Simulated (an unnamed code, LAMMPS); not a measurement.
# Aqueous Zn2+ and SO4 2-, 6.2 mol of salt per kg of water at 330 K (165 atoms): a single point, part 2 of 2

Aim: energy, forces, charges and density of states of aqueous Zn2+ and SO4 2-, 6.2 mol of salt per kg of water at 330 K (165 atoms) at a fixed geometry.

unnamed code; Kohn-Sham DFT, LDA, PAW (set soft_2), plane waves.

The cell: 65 O, 5 S, 90 H and 5 Zn. The network of contacts between molecules at the start is that of the classical potential that made the cell. The concentration wasn't checked against solubility and may exceed it. The functional has no dispersion term. The density was typed from a rule of thumb and may lie off the real one at this temperature.

So far: Set-up; How the cell was made; Plane-wave single point.

**3. Plane-wave single point (continued)**

Valence density in the bc plane at fractional x = 0.304, with atoms of O and S and H and Zn within 0.2 Å of it. It is the smooth field of the valence electrons, not physical close to the nuclei.

Values in e/Å³, 13 rows by 16 columns, each cell a mean:
```
 1  1  0  0  0  0  0  0  0  0  0  0  0  0  0  0
 1  0  0  0  0  0  0  0  1  2  0  0  0  0  0  1
 3  0  0  0  0  0  0  0  1  3  1  0  0  0  1  5
 1  0  0  0  0  0  0  0  0  1  0  0  0  0  0  1
 0  0  0  0  0  0  0  0  3 18  1  0  0  0  0  0
 0  0  0  0  0  0  0  0  0  2  0  0  0  0  0  0
 0  0  0  0  0  0  0  0  1  3  1  0  0  2  1  0
 0  1  0  0  0  0  0  0  0  2  1  0  1  4  2  0
 3  4  0  0  0  0  0  0  0  0  0  0  0  0  0  1
 1  1  0  0  0  0  2  1  0  0  0  0  0  0  0  0
 0  0  0  0  0  1  4  2  1  1  0  0  0  0  0  0
 1  1  0  0  0  0  0  1  1  1  0  0  0  0  0  0
 4  3  0  0  0  0  0  1  1  0  0  0  0  0  0  0
```
Columns run along b (11.0 Å), rows up along c (11.0 Å). Atoms in or near the plane, at fractional coordinates: O at (0.98, 0.79), S at (0.52, 0.16), H at (0.68, 0.45), O at (0.85, 0.43), H at (0.54, 0.90), O at (0.05, 0.04), O at (0.06, 0.33), H at (0.97, 0.34), Zn at (0.58, 0.64).

Mean Löwdin charges: H +0.38, O -0.73, S +2.58, Zn +1.56 e (they miss 1.2 % of the electrons, so they add up to more than the cell's charge). The largest share in the top eV of filled states is O p (75 % of the projected weight), and in the lowest eV of empty states H s (60 % of the projected weight).

**4. Local order**

These statistics describe the geometry on which the runs were made.

Density 2.01 g/cm³, 8.084 Å³ an atom.

Pair distribution functions g(r), in bins of 0.2 Å:

```tsv
r (Å)	total	H-H	H-O	H-S	H-Zn	O-O	O-S
0.90	1.68	0.00	3.91	0.00	0.00	0.00	0.00
1.10	1.82	0.00	4.23	0.00	0.00	0.00	0.00
1.30	0.04	0.00	0.00	0.00	0.00	0.00	1.73
1.50	0.65	0.00	0.73	0.00	0.00	0.00	14.10
1.70	1.24	2.41	1.01	0.00	0.00	0.00	0.00
1.90	0.53	0.36	0.59	0.00	0.00	0.00	0.00
2.10	0.46	1.06	0.18	0.00	0.00	0.06	0.00
2.30	0.60	1.01	0.20	0.85	0.21	1.16	0.00
2.50	0.84	1.12	0.30	2.25	2.40	1.42	0.00
2.70	1.30	1.25	0.97	1.48	2.96	2.37	0.00
2.90	1.15	0.84	1.36	1.60	1.41	1.35	0.00
3.10	1.15	1.15	1.48	0.25	0.00	0.86	0.18
3.30	1.11	0.93	1.48	0.54	0.43	0.76	1.49
3.50	1.11	1.04	1.27	0.96	0.29	1.00	2.40
3.70	1.05	1.08	1.11	0.96	0.76	0.77	1.78
3.90	1.08	1.08	1.02	0.94	0.62	1.06	2.07
4.10	0.97	1.03	0.80	1.75	1.46	1.00	0.69
4.30	0.93	0.94	0.81	1.77	1.22	1.08	0.53
4.50	0.93	0.99	0.87	1.06	1.23	0.98	0.40
4.70	0.93	0.92	0.91	1.23	1.17	0.93	0.51
4.90	1.00	0.89	1.06	0.89	1.43	0.95	1.41
5.10	0.92	0.89	0.92	0.77	1.32	0.93	0.81
5.30	1.00	0.99	1.05	0.67	1.14	0.84	1.22
```

Bonds by pair of elements; cutoffs follow the first minimum of g(r), held within bounds set by covalent radii, and pairs that aren't listed don't count as bonded:

```tsv
pair A-B	cutoff (Å)	bonds	mean length (Å)	spread (Å)	shortest (Å)	B about A	A about B
H-O	1.21	90	1	0	1	1	1.39
O-S	1.88	20	1.44	0.027	1.40	0.308	4
O-Zn	2.5	29	1.92	0.12	1.71	0.446	5.8
```

How many atoms have how many bonded neighbours:

```tsv
element	mean	1	2	3	4	5	6
H	1	90	0	0	0	0	0
O	2.14	11	34	20	0	0	0
S	4	0	0	0	5	0	0
Zn	5.8	0	0	0	0	1	4
```

Bond angles (no mean is given where the spread exceeds 20°):

```tsv
angle	count	mean (°)	spread (°)
O-Zn-O	70	-	-
H-O-H	45	110	0
H-O-Zn	40	124	11.6
O-S-O	30	109	4.1
S-O-Zn	9	-	-
```

Hydrogen bonds between water molecules (O–O under 3.5 Å, H–O···O angle under 30°):

```tsv
hydrogen bonds to other water	molecules
0	3
1	12
2	11
3	14
4	5
```

First shells of the ions:

```tsv
ion	count	shell	mean number
Zn	5	water O within 2.8 A	4
```

Bond length by coordination (bonds to H left out):

```tsv
element	coordination	atoms	mean bond length (Å)
O	1	11	1.44
O	2	9	1.60
O	3	20	1.99
Zn	5	1	1.84
Zn	6	4	1.94
```

Rings of the network by King's shortest-path rule, up to 12 atoms, one path for each pair of neighbours; H, halogens, alkali and alkaline-earth atoms are left out, and the last column divides by all other atoms, bonded or not:

```tsv
ring size (atoms)	rings	per network atom
4	1	0.013
```

First main peaks of g(r), for some of the pairs, lie near 1.6 Å (H-H), 1.0 Å (H-O), 2.6 Å (H-S), 2.6 Å (H-Zn), 2.7 Å (O-O) and 1.4 Å (O-S). Counting bonds as in the table, all H atoms have 1, 52 % of O atoms have 2, all S atoms have 4 and 80 % of Zn atoms have 6 bonded neighbours. The 45 water molecules hold 2.13 hydrogen bonds each to other water on average, with a mean O–O distance of 2.80 Å. Ion shells in this frame: Zn 4.0 (water O within 2.8 Å). All rings counted have 4 atoms.

A closer look about O25, which bears the longest force: 8 atoms, nearest first, numbered in the order of the input, with positions taken from that point.

```tsv
atom	x	y	z	distance (Å)	bonds	Löwdin charge (e)	Fx	Fy	Fz (eV/Å)
O25	0.00	0.00	0.00	0.00	2	-0.82	6.83	-5.35	-1.00
S22	-0.35	0.93	0.99	1.40	4	2.56	-1.45	1.21	3.32
H72	1.53	-0.31	0.40	1.61	1	0.38	0.07	-0.09	-0.19
Zn164	-1.23	0.34	-1.18	1.74	5	1.57	-0.73	1.04	-5.86
O21	-1.55	1.38	0.32	2.10	2	-0.84	-3.95	4.38	2.02
O23	-0.67	0.25	2.21	2.32	1	-0.73	0.18	-0.25	1.44
O24	0.61	1.99	1.14	2.37	1	-0.71	0.94	0.54	0.76
O71	2.44	-0.24	0.80	2.58	2	-0.62	0.51	0.65	1.07
```

The column of bonds counts only the pairs H-O within 1.21 Å, O-S within 1.88 Å, O-Zn within 2.50 Å; other neighbours, such as metal atoms beside each other in a compound, aren't counted, and periodic images can show an atom twice.

**5. Summary of results**

```yaml
free_energy_per_atom: -352.0085 eV/atom
pressure: 6.945 GPa
r_m_s_force_component: 1.041 eV/Å
spacing_of_highest_filled_and_lowest_empty_level: 3.293 eV
wall_time_of_the_1_dft_run: 15 s
```

Filled and empty levels are parted by 3.29 eV (at Γ alone); a local or semilocal functional tends to put such gaps too low. In a disordered cell it changes from sample to sample and from frame to frame. Counting bonds as in the table, all H atoms have 1, 52 % of O atoms have 2, all S atoms have 4 and 80 % of Zn atoms have 6 bonded neighbours. The 45 water molecules hold 2.13 hydrogen bonds each to other water on average, with a mean O–O distance of 2.80 Å.

Caveats: The force components of 1.0 eV/Å r.m.s. come partly from thermal motion and partly from the difference between the classical potential and DFT, above all in bond lengths inside molecules. The pressure of 6.9 GPa is that of one thermal frame, in which the classical model's bond lengths enter as well as the volume, without the kinetic term and with the strain of bonds inside molecules.

Wall times in the study that this comes from, which may hold more runs than are used here (ZnH18SO13, 165 atoms), on shared hosts:

| program | run | level | k-mesh | cutoff | hardware | wall time |
| --- | --- | --- | --- | --- | --- | --- |
| unnamed code | SCF and DOS | LDA | 1×1×1 | 420 eV | 8 threads of Arm Neoverse V2 | 15 s |

[Logs are printed without paths, hosts, clocks, repeated set-up lines and the standing remarks that a program may print on its own settings, such as how far it seeks lower states.]

[Hosts, paths, dates, database ids (printed as entryN), source tags and the programs' standing remarks are cut or masked in the printed files.]
